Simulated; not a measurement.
Computed results, one entry a study.

Cr(110) / 4.5 Å / 3 layers V(110) / 5.5 Å / Cr(110) under bias. The cell holds 27 atoms: 24 Cr and 3 V. Cell: a = 2.498 Å, b = 2.498 Å, c = 73.574 Å, α = 90.0°, β = 90.0°, γ = 109.5°. It derives from Cr and V. Regions: left lead, 12 atoms (12 Cr); right lead, 12 atoms (12 Cr); film, 3 atoms (3 V). Vacuum lies along c. The calculation used plane-wave DFT, PBE, PAW files; density and current solved under bias between two reservoirs (Landauer), atoms on ideal sites; PAW set soft_1, with cutoff 420 eV, 8×8×1 k-mesh, Fermi-Dirac occupations, smearing width 0.1 eV, lead face Cr(110), film V(110), film layers 3, gap left 4.5 Å, gap right 5.5 Å, PAW set soft 1 in one of its runs. The conductance at 0 V, with the probe is 9.2e13 S/m². The current density at 0.5 V, with the probe is 3.48e13 A/m². The voltage drop at 0.5 V, with the probe is 0.472 V. It took 2 runs, 69 min in all on 4 threads of Arm Neoverse V1, shared host (the runs of this entry). With the voltage probe the junction passes 3.5e13 A/m² at 0.5 V and has a conductance of 9.2e13 S/m² at 0 V. With 0.070 G0 per surface cell the junction lies between tunnelling and contact. This run has no spin polarisation, although Cr and V can carry a moment. The program's warnings: xc potential rough in thin density. On every other k-point the current with the probe differs by up to 9.6 % (at 0.5 V), a sign, though no proof, that the mesh serves. The runs have no spin polarisation, although Cr can order magnetically, which would change the channels.

[Hosts, paths, dates, database ids (printed as entryN), source tags and the programs' standing remarks are cut or masked in the printed files.]
